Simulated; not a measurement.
# 1T-PbClBr bilayer (AA) in a perpendicular field, part 2 of 4

Aim: how the 1T-PbClBr bilayer (AA) screens a field along its normal, and what the field does to its bands. A positive field points along +c.

Plane-wave DFT, PBE-D3(BJ), built-in PAW (the session's first sound run).

So far, gap on the k-mesh (eV): step 2 (relaxing the slab) 2.78.

### 3. Atoms held, field 0, start network

A sawtooth potential applies the field, turning back in the middle of the vacuum. With the dipole correction the typed value is the field outside the slab. The induced dipole is small, so the SCF threshold is tight.

The cell differs from the one that the last finished run ended in (c 49.234 → 27.216 Å).

The input, input.yaml:

```yaml
crystal:
  lattice:
    - [4.3757140905, 0.0, 0.0]
    - [-2.1878570452, 3.789479562, 0.0]
    - [0.0, 0.0, 27.2156388092]
  atoms:
    - { symbol: Br, position: [0.6666666667, 0.3333333333, 0.3306922194] }
    - { symbol: Pb, position: [0.0, 0.0, 0.3939177387] }
    - { symbol: Cl, position: [0.3333333333, 0.6666666667, 0.4478133212] }
    - { symbol: Br, position: [0.6666666667, 0.3333333333, 0.5519945107] }
    - { symbol: Pb, position: [0.0, 0.0, 0.6149503287] }
    - { symbol: Cl, position: [0.3333333333, 0.6666666667, 0.6693077806] }
kpoints:
  mp_grid: { grid: [18, 18, 1] }
  band_path:
    path: [[0, 0, 0], [0.5, 0, 0], [0.33333333, 0.33333333, 0], [0, 0, 0]]
    npoints: 16
hamiltonian:
  xc: pbe
  dispersion: d3bj
scf:
  occupations: { method: fermi_dirac, width: 0.05 }
  convergence: { dr2_threshold: 1.0e-10 }
efield:
  axis: 3
  dipole_correction: true
  ramp_position: 0.97
  ramp_width: 0.06
  amplitude: 0
output:
  dos: { projected: true, e_range: [-6, 5] }
  bader: true
  write_potential: true
  write_density: true
  volumetric_format: npy
  elf: true
```

On the command line:

```
> dft run input.yaml --threads 4 --pin off --max-ram 6144MiB --backend cpu --events-out ev --progress --plain --runs-dir out
```

Numbers of over 12 decimals in the logs are rounded to 6 here.

The program printed:

```text
[...]
Crystal: 6 atoms, lattice volume = 451.281 Å³
Basis set: ecut = 420 eV, 8869 PW (Γ)
Bands: 34, of which v1, the nominal top of the filled ones, is band 28 counted from 1 (27 counted from 0)
Symmetry: 6 space group operations
[...]
k-points: 37 of 324 (time reversal used)
[...]
SCF iter   1: F=—  HF=-31545.538720 eV  |F-HF|=—  |Δ(HF+E_count)|=         —  Δρ=6.76e-4  dr2=1.02e-2  ethr=1.77e-3  p=-0.018 e·Å  D=-7.17e-3 V/Å  ΔV_dip=0.20 eV  dr2_dipole=1.39e-4  V_vac-E_F(+/−)=5.78/5.59 eV  ⟨swp⟩=11.0  Hψ=6907  notcnv=0
efield: sawtooth ramp at fractional position 0.9700 (set: `efield.ramp_position`, or a place that a band, a saddle search or an elastic batch's reference lends), width 0.0600; the density the first Hamiltonian is built on has a dipole p = -0.018 e·Å; the dipole correction subtracts the counter field D = -7.17e-3 V/Å, which shifts the + side's vacuum level by +0.20 eV against the − side's; the planar-averaged density in the ramp window peaks in size at 2.1e-6 e/Å³
[...]
SCF iter   2: F=—  HF=-31545.539877 eV  |F-HF|=—  |Δ(HF+E_count)|=   1.16e-3  Δρ=4.67e-4  dr2=4.17e-3  ethr=1.81e-5  p=-0.011 e·Å  D=-4.24e-3 V/Å  ΔV_dip=0.12 eV  dr2_dipole=2.30e-5  V_vac-E_F(+/−)=5.65/5.53 eV  ⟨swp⟩=2.0  Hψ=2661  notcnv=0  defer=40
[...]
SCF iter  10: F=-31545.539792 eV  HF=-31545.539792 eV  |F-HF|=2.91e-11  |Δ(HF+E_count)|=  6.04e-10  Δρ=4.98e-8  dr2=2.09e-11  ethr=1.00e-12  p=-0.011 e·Å  D=-4.45e-3 V/Å  ΔV_dip=0.12 eV  dr2_dipole=5.26e-14  V_vac-E_F(+/−)=5.66/5.54 eV  ⟨swp⟩=8.0  Hψ=3564  notcnv=0
SCF 1 converged in 10 iterations: F = -31545.539792 eV  dr2 = 2.09e-11
[...]
NSCF: frozen V_eff on 49 k-points
efield: sawtooth ramp at fractional position 0.9700 (kept from the solve that this one continues, or follows in the run), width 0.0600; the density the first Hamiltonian is built on has a dipole p = -0.011 e·Å; the dipole correction subtracts the counter field D = -4.45e-3 V/Å, which shifts the + side's vacuum level by +0.12 eV against the − side's; the planar-averaged density in the ramp window peaks in size at 2.2e-7 e/Å³
[...]
SCF converged after 10 iterations
Free energy (F): -31545.539792 eV
[...]
Internal energy: -31545.539792 eV  (E = F + TS)
E sigma→0 (E₀):  -31545.539792 eV
Fermi energy:    -1.119619 eV
Dipole field:    D = -0.004449 V/Å  (p = -0.011096 e·Å, saw-weighted, corrected)
Work function:   Φ+ = 5.6630 eV   Φ− = 5.5419 eV
Levels:          The Fermi level and band energies are counted from a zero that moves with the ramp; work functions are not
[...]
--- Band table (eV; the first three rows and the last of 37) ---
  k-point 0: bands = [... 24 lower, -3.4746, -3.4746, -3.2615, -2.8106, 0.2095, 0.3823, 1.8804, 1.8804, ... 2 higher]
  k-point 1: bands = [... 24 lower, -3.4896, -3.4752, -3.1742, -2.8045, 0.2935, 0.4561, 1.8486, 1.9068, ... 2 higher]
  k-point 2: bands = [... 24 lower, -3.4798, -3.4776, -3.0143, -2.7989, 0.5071, 0.6529, 1.7238, 1.8484, ... 2 higher]
  k-point 36: bands = [... 24 lower, -3.5683, -3.4692, -2.8052, -2.5660, 1.9510, 2.1094, 2.2571, 2.3247, ... 2 higher]
--- Bader charges: 6 sites ---
  site symbol  charge [e]  shift [e]
     0     Br     -0.5629     0.0000
     1     Pb      1.2028     0.0000
     2     Cl     -0.6433     0.0000
     3     Br     -0.5576     0.0000
     4     Pb      1.2025     0.0000
     5     Cl     -0.6415     0.0000
  estimated error of the sums over rays = 2.0e-4 e
```

Wall time 20 s (4 threads of AMD EPYC 9R14 (Zen 4), shared host); peak memory 1.1 GiB.

In the SCF lines HF is the Harris–Foulkes energy and dr2 the Hartree energy of the density residual, in eV; the loop may stop once dr2 is under the threshold and the program's other checks hold. Hψ counts applications of the Hamiltonian.

This step gave:

```
dipole along the normal            : -0.01110 e·Å
gap along the path                 : 2.776 eV
smallest direct gap along the path : 3.020 eV
step between the vacuum levels     : 0.1211 eV
ionisation energy, upper face      : 7.109 eV
electron affinity, upper face      : 4.334 eV
ionisation energy, lower face      : 6.988 eV
gap, the smaller of path and mesh  : 2.776 eV
```

Running mean over a fixed 2.7 Å (it still follows the layers) of the planar mean; the ramp of the sawtooth is left out. Electron's electrostatic potential energy less the Fermi level against z:

z (Å), electron's electrostatic potential energy less the Fermi level (eV) and a bar from the least value:
```
      3.5       5.54 ##############################
      4.0       5.54 ##############################
      4.5       5.54 ##############################
      5.0       5.54 ##############################
      5.5       5.54 ##############################
      6.0       5.52 ##############################
      6.5       5.44 #############################
      7.0       5.02 ############################
      7.5       3.53 ########################
      8.0       1.48 ##################
      8.5      -0.07 ##############
      9.0      -1.79 #########
      9.5      -3.76 ###
     10.0      -4.79 
     10.5      -4.48 #
     11.0      -4.30 #
     11.5      -3.86 ###
     12.0      -2.07 ########
     12.5      -0.03 ##############
     13.0       1.38 ##################
     13.5       1.57 ##################
     14.0       0.90 ################
     14.5      -0.14 #############
     15.0      -1.73 #########
     15.5      -3.68 ###
     16.0      -4.78 
     16.5      -4.46 #
     17.0      -4.22 ##
     17.5      -3.81 ###
     18.0      -2.05 ########
     18.5       0.08 ##############
     19.0       1.89 ###################
     19.5       3.51 ########################
     20.0       4.93 ############################
     20.5       5.52 ##############################
     21.0       5.64 ##############################
     21.5       5.66 ##############################
     22.0       5.66 ##############################
     22.5       5.66 ##############################
     23.0       5.66 ##############################
     23.5       5.66 ##############################
     24.0       5.66 ##############################
```

The density of states has structure finer than the step of the table below, so its rows give means over 0.25 eV, whole bins alone (the curve runs from -6 to 2.79 eV). Peaks (eV: height): -4.150: 12.0, -4.100: 12.2, -3.440: 16.4, -2.830: 10.5, -2.660: 26.1, -2.420: 41.5, -1.670: 19.6.

Density of states against energy, zero at the Fermi level of the run, which the smearing sets inside the gap; means over each step:

```
energy (eV)  density of states (states/eV a cell)
      -4.75                                     0
      -4.50                                  2.23
      -4.25                                  6.29
      -4.00                                  7.01
      -3.75                                  8.34
      -3.50                                  9.80
      -3.25                                  8.70
      -3.00                                  4.79
      -2.75                                  11.3
      -2.50                                  16.5
      -2.25                                  5.33
      -2.00                                  1.01
      -1.75                                  10.5
      -1.50                                  2.72
      -1.25                                     0
      -1.00                                     0
      -0.75                                     0
      -0.50                                     0
      -0.25                                     0
       0.00                                     0
       0.25                                     0
       0.50                                     0
       0.75                                     0
       1.00                                     0
       1.25                                0.0251
       1.50                                 0.430
       1.75                                 0.812
       2.00                                  1.81
       2.25                                  4.60
       2.50                                  3.99
```

Projected DOS per atom over height of the atomic layer and energy from the Fermi level. Layers: Br Pb Cl Br Pb Cl from below.

Values in states/eV, 22 rows by 6 columns, each cell a mean:
```
0.25 1.52 0.19 0.24 1.47 0.19
0.24 1.62 0.17 0.21 1.47 0.15
0.05 0.41 0.03 0.04 0.38 0.02
0.01 0.13 0.01 0.01 0.10 0.01
0.00 0.00 0.00 0.00 0.00 0.00
0.00 0.00 0.00 0.00 0.00 0.00
0.00 0.00 0.00 0.00 0.00 0.00
0.00 0.00 0.00 0.00 0.00 0.00
0.00 0.00 0.00 0.00 0.00 0.00
0.00 0.00 0.00 0.00 0.00 0.00
0.13 0.05 0.13 0.29 0.11 0.22
2.26 0.78 1.53 2.20 0.74 1.37
1.17 0.03 0.79 1.87 0.06 0.71
5.53 0.25 2.12 4.23 0.15 2.70
1.02 0.18 1.21 0.99 0.25 1.93
1.08 0.57 2.87 1.25 0.66 2.81
0.88 0.74 2.48 1.08 0.76 2.07
0.79 0.75 1.69 0.92 0.71 1.25
0.18 0.20 0.35 0.17 0.11 0.13
0.00 0.00 0.00 0.00 0.00 0.00
0.00 0.00 0.00 0.00 0.00 0.00
0.00 0.00 0.00 0.00 0.00 0.00
```
Columns: height of the atomic layer (Å) from 9 to 18.2 (not evenly spaced); rows upwards: energy from the Fermi level (eV) from -5.96 to 2.77.

The electronic bands at the labelled points (eV, zero at the Fermi level of the run, which the smearing sets inside the gap):

```
  point  band 25  band 26  band 27  band 28  band 29  band 30  band 31  band 32
      Γ    -2.35    -2.35    -2.14    -1.69     1.33     1.50     3.00     3.00
halfway    -2.38    -2.35    -1.81    -1.60     2.03     2.26     3.01     3.20
      M    -2.52    -2.42    -1.90    -1.81     2.22     2.32     3.63     3.73
halfway    -2.49    -2.38    -1.71    -1.64     2.66     2.72     3.47     3.59
      K    -2.45    -2.35    -1.69    -1.45     3.07     3.23     3.38     3.44
halfway    -2.47    -2.30    -1.67    -1.61     2.47     2.58     2.76     2.99
      Γ    -2.35    -2.35    -2.14    -1.69     1.33     1.50     3.00     3.00
```

Electrostatic potential energy in the ca plane at fractional y = 0.000, with atoms of Pb within 0.2 Å of it. With pseudopotentials it is smooth inside the atoms' cores, unlike the true potential.

Ten even steps from '0' (-40 eV) to '9' (4 eV), each cell a mean:
```
99999999999999998610100589999999984001017899
99999999999999999740003789999999987200058999
99999999999999999875457899999999998754678999
99999999999999999988888999999999999888889999
99999999999999999999999999999999999999999999
99999999999999999999999999999999999999999999
99999999999999999999999999999999999999999999
99999999999999999998889999999999999988899999
99999999999999999887678899999999998876789999
99999999999999999862125899999999987411368999
99999999999999998720001689999999985000037899
99999999999999998601310589999999984013016899
```
Columns run along c (16.0 Å, from fractional 0.13 to 0.71 of the cell; values clipped at the 3rd and 97th percentile), rows up along a (4.4 Å). Atoms in or near the plane, at fractional coordinates: Pb at (0.39, 0.00), Pb at (0.61, 0.00).

ELF in the ca plane at fractional y = 0.000, with atoms of Pb within 0.2 Å of it. It is the smooth field of the valence electrons, not physical close to the nuclei.

Ten even steps from '0' (0.00) to '9' (0.76), each cell a mean:
```
00000000000000002452015531000000035410254200
00000000000000001355445410000000024544553100
00000000000012222234553211000012212355431111
00000000000135665322221234200146642222212443
00000000001257898631012577510168985210136776
00000000001368999841014788610279997300158987
00000000001357999731013688510269986200147887
00000000000246787421111355400157863111124665
00000000000023443223432122100024422344321222
00000000000000111245554310000001113555542100
00000000000000001453125420000000024521354100
00000000000000002541004531000000035300155200
```
Columns run along c (16.0 Å, from fractional 0.13 to 0.71 of the cell), rows up along a (4.4 Å). Atoms in or near the plane, at fractional coordinates: Pb at (0.39, 0.00), Pb at (0.61, 0.00).

Valence density in the ca plane at fractional y = 0.000, with atoms of Pb within 0.2 Å of it. It is the smooth field of the valence electrons, not physical close to the nuclei.

Values in units of 1e0 e/Å³, 7 rows by 16 columns, each cell a mean:
```
0.0 0.0 0.0 0.0 0.0 0.0 0.0 0.1 2.5 3.5 0.2 0.0 0.0 0.1 2.2 3.8
0.0 0.0 0.0 0.0 0.0 0.0 0.0 0.1 0.4 0.5 0.1 0.0 0.0 0.1 0.4 0.5
0.0 0.0 0.0 0.0 0.0 0.0 0.1 0.2 0.1 0.1 0.1 0.0 0.1 0.2 0.1 0.1
0.0 0.0 0.0 0.0 0.0 0.0 0.1 0.2 0.1 0.1 0.2 0.1 0.1 0.2 0.1 0.1
0.0 0.0 0.0 0.0 0.0 0.0 0.1 0.1 0.1 0.1 0.1 0.0 0.1 0.1 0.1 0.1
0.0 0.0 0.0 0.0 0.0 0.0 0.0 0.1 0.8 1.1 0.1 0.0 0.0 0.1 0.7 1.1
0.0 0.0 0.0 0.0 0.0 0.0 0.0 0.1 3.4 4.8 0.2 0.0 0.0 0.1 2.9 5.2
```
Columns run along c (16.0 Å, from fractional 0.07 to 0.66 of the cell), rows up along a (4.4 Å). Atoms in or near the plane, at fractional coordinates: Pb at (0.39, 0.00), Pb at (0.61, 0.00).

The gap is 2.78 eV, with the valence edge 7.11 eV and the conduction edge 4.33 eV under the upper vacuum level. Spin-orbit coupling, left out in this run, matters for the bands of elements this heavy.

### 4. Single point, field 0.03 V/Å

input.yaml, as its differences from that of step 3:

```diff
@@ -28,6 +28,4 @@
   ramp_width: 0.06
-  amplitude: 0
+  amplitude: 0.03
 output:
-  dos: { projected: true, e_range: [-6, 5] }
-  bader: true
   write_potential: true
@@ -35,2 +33 @@
   volumetric_format: npy
-  elf: true
```

The program printed:

```text
[...]
Crystal: 6 atoms, lattice volume = 451.281 Å³
Basis set: ecut = 420 eV, 8869 PW (Γ)
Bands: 34, of which v1, the nominal top of the filled ones, is band 28 counted from 1 (27 counted from 0)
Symmetry: 6 space group operations
[...]
k-points: 37 of 324 (time reversal used)
[...]
k-point 0: bands = [... 24 lower, -3.4655, -3.4655, -3.2844, -2.8076, 0.1977, 0.3911, 1.8636, 1.8636, ... 2 higher]
  k-point 1: bands = [... 24 lower, -3.4819, -3.4665, -3.1910, -2.8015, 0.2813, 0.4653, 1.8259, 1.8902, ... 2 higher]
  k-point 2: bands = [... 24 lower, -3.4769, -3.4700, -3.0291, -2.7938, 0.4945, 0.6628, 1.7062, 1.8624, ... 2 higher]
  k-point 36: bands = [... 24 lower, -3.5626, -3.4698, -2.8152, -2.5605, 1.9418, 2.1019, 2.2628, 2.3278, ... 2 higher]
[key lines of the parts left out:]
SCF converged after 12 iterations
Free energy (F): -31545.539818 eV
Fermi energy:    -1.121719 eV
Dipole field:    D = 0.005128 V/Å  (p = 0.012789 e·Å, saw-weighted, corrected)
```

It took 15 s on 4 threads; peak memory 1.1 GiB; 58 s of CPU time.

The dipole is 0.0128 e·Å, 0.0239 e·Å from its value without field, and the gap 2.758 eV.

### 5. Atoms held, field -0.03 V/Å

input.yaml, as its differences from that of step 4:

```diff
@@ -28,3 +28,3 @@
   ramp_width: 0.06
-  amplitude: 0.03
+  amplitude: -0.03
 output:
```

The program printed:

```text
[...]
Crystal: 6 atoms, lattice volume = 451.281 Å³
Basis set: ecut = 420 eV, 8869 PW (Γ)
Bands: 34, of which v1, the nominal top of the filled ones, is band 28 counted from 1 (27 counted from 0)
Symmetry: 6 space group operations
[...]
k-points: 37 of 324 (time reversal used)
[...]
k-point 0: bands = [... 24 lower, -3.4571, -3.4571, -3.2391, -2.8120, 0.2143, 0.3805, 1.8880, 1.8880, ... 2 higher]
  k-point 1: bands = [... 24 lower, -3.4968, -3.4596, -3.1577, -2.8055, 0.2982, 0.4543, 1.8613, 1.9139, ... 2 higher]
  k-point 2: bands = [... 24 lower, -3.4821, -3.4660, -3.0029, -2.7997, 0.5116, 0.6510, 1.7331, 1.8425, ... 2 higher]
  k-point 36: bands = [... 24 lower, -3.5707, -3.4648, -2.8004, -2.5664, 1.9561, 2.1109, 2.2554, 2.3275, ... 2 higher]
[key lines of the parts left out:]
SCF converged after 12 iterations
Free energy (F): -31545.540484 eV
Fermi energy:    -1.117668 eV
Dipole field:    D = -0.014026 V/Å  (p = -0.034980 e·Å, saw-weighted, corrected)
```

It took 15 s on 4 threads; peak memory 1.1 GiB; 57 s of CPU time.

The dipole is -0.0350 e·Å, -0.0239 e·Å from its value without field, and the gap 2.781 eV.

### 6. Single point, field 0.15 V/Å

input.yaml, as its differences from that of step 5:

```diff
@@ -26,5 +26,5 @@
   dipole_correction: true
-  ramp_position: 0.97
-  ramp_width: 0.06
-  amplitude: -0.03
+  ramp_position: 0.953
+  ramp_width: 0.0874
+  amplitude: 0.15
 output:
```

The program printed:

```text
[...]
Crystal: 6 atoms, lattice volume = 451.281 Å³
Basis set: ecut = 420 eV, 8869 PW (Γ)
Bands: 34, of which v1, the nominal top of the filled ones, is band 28 counted from 1 (27 counted from 0)
Symmetry: 6 space group operations
[...]
k-points: 37 of 324 (time reversal used)
[...]
k-point 0: bands = [... 24 lower, -3.3893, -3.3893, -3.3570, -2.7730, 0.1235, 0.4708, 1.7770, 1.7770, ... 2 higher]
  k-point 1: bands = [... 24 lower, -3.4549, -3.3903, -3.2385, -2.7630, 0.2056, 0.5466, 1.7298, 1.8041, ... 2 higher]
  k-point 2: bands = [... 24 lower, -3.4535, -3.3943, -3.0916, -2.7380, 0.4167, 0.7470, 1.6176, 1.8798, ... 2 higher]
  k-point 36: bands = [... 24 lower, -3.5036, -3.4322, -2.8798, -2.4948, 1.8840, 2.0394, 2.3245, 2.3806, ... 2 higher]
[key lines of the parts left out:]
SCF converged after 12 iterations
Free energy (F): -31545.547087 eV
Fermi energy:    -1.121291 eV
Dipole field:    D = 0.043453 V/Å  (p = 0.108368 e·Å, saw-weighted, corrected)
```

Wall time 15 s (4 threads); peak memory 1.1 GiB.

The dipole is 0.108 e·Å, 0.119 e·Å from its value without field, and the gap 2.618 eV.

### 7. Single point, field 0.25 V/Å

input.yaml, as its differences from that of step 6:

```diff
@@ -28,3 +28,3 @@
   ramp_width: 0.0874
-  amplitude: 0.15
+  amplitude: 0.25
 output:
```

The program printed:

```text
[...]
Crystal: 6 atoms, lattice volume = 451.281 Å³
Basis set: ecut = 420 eV, 8869 PW (Γ)
Bands: 34, of which v1, the nominal top of the filled ones, is band 28 counted from 1 (27 counted from 0)
Symmetry: 6 space group operations
[...]
k-points: 37 of 324 (time reversal used)
[...]
k-point 0: bands = [... 24 lower, -3.3604, -3.3258, -3.3258, -2.7343, 0.0445, 0.5490, 1.6949, 1.6949, ... 2 higher]
  k-point 1: bands = [... 24 lower, -3.4379, -3.3261, -3.2420, -2.7189, 0.1260, 0.6254, 1.6447, 1.7221, ... 2 higher]
  k-point 2: bands = [... 24 lower, -3.4410, -3.3285, -3.1366, -2.6782, 0.3365, 0.8264, 1.5335, 1.7981, ... 2 higher]
  k-point 36: bands = [... 24 lower, -3.4361, -3.3814, -2.9542, -2.4237, 1.8139, 1.9634, 2.2989, 2.3925, ... 2 higher]
[key lines of the parts left out:]
SCF converged after 12 iterations
Free energy (F): -31545.561909 eV
Fermi energy:    -1.123241 eV
Dipole field:    D = 0.075417 V/Å  (p = 0.188085 e·Å, saw-weighted, corrected)
```

Run time: 15 s. Hardware: 4 threads; peak memory 1.1 GiB.

The dipole is 0.188 e·Å, 0.199 e·Å from its value without field, and the gap 2.468 eV.

[end of part 2 of 4]

[Logs are printed without paths, hosts, clocks, repeated set-up lines and the standing remarks that a program may print on its own settings, such as how far it seeks lower states.]

[Hosts, paths, dates, database ids (printed as entryN), source tags and the programs' standing remarks are cut or masked in the printed files.]

[Maps of the electrostatic potential energy from the program leave out the sawtooth potential of an applied field or a dipole correction, so their vacuum need not be flat; planar profiles and work functions include it.]

[The density of states shown here was stored with 400 of the rows of the run's finer table, so its peaks can read low, often by over a quarter, or be missed, and its means over a window can be off by a tenth or more.]
